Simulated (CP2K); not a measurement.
Two runs for the O K edge of N-methylformamide. Run A: CP2K XAS_TDP, all-electron GAPW, PBEh(45%), aug-cc-pVDZ, TDA, no relativity. Run B differs in one setting.

First lines with a strength over 0.0015. A:

```
            atom  energy (eV)  states  strength, one atom
O4 (bonded to C)       527.42       1              0.0379
                       530.54       1              0.0016
                       532.36       1              0.0022
                       533.47       1              0.0037
                       533.82       1              0.0060
```

B:

```
            atom  energy (eV)  states  strength, one atom
O4 (bonded to C)       532.15       1              0.0376
                       535.27       1              0.0016
                       537.09       1              0.0022
                       538.20       1              0.0036
                       538.55       1              0.0059
```

**Question.** Which was it: GW2X switched on, scalar relativity switched on, the basis, the functional?

GW2X switched on. GW2X shifts an atom's lines together and keeps their spacings. Against PBEh(45%) in aug-cc-pVDZ, the leading line moves by +4.73 eV, to 532.15 eV.

Run times and hardware (CP2K, core-level spectrum, PBEh(45%), all-electron, C2H5NO, 9 atoms, basis aug-cc-pVDZ): 2 runs, 18 to 20 s each, on 2 threads of Arm Neoverse V1, shared host.

[Banner, clock and machine lines of the logs are left out without a mark of their own.]

[Logs are printed without paths, hosts, clocks, repeated set-up lines and the standing remarks that a program may print on its own settings, such as how far it seeks lower states.]

[Hosts, paths, dates, database ids (printed as entryN), source tags and the programs' standing remarks are cut or masked in the printed files.]
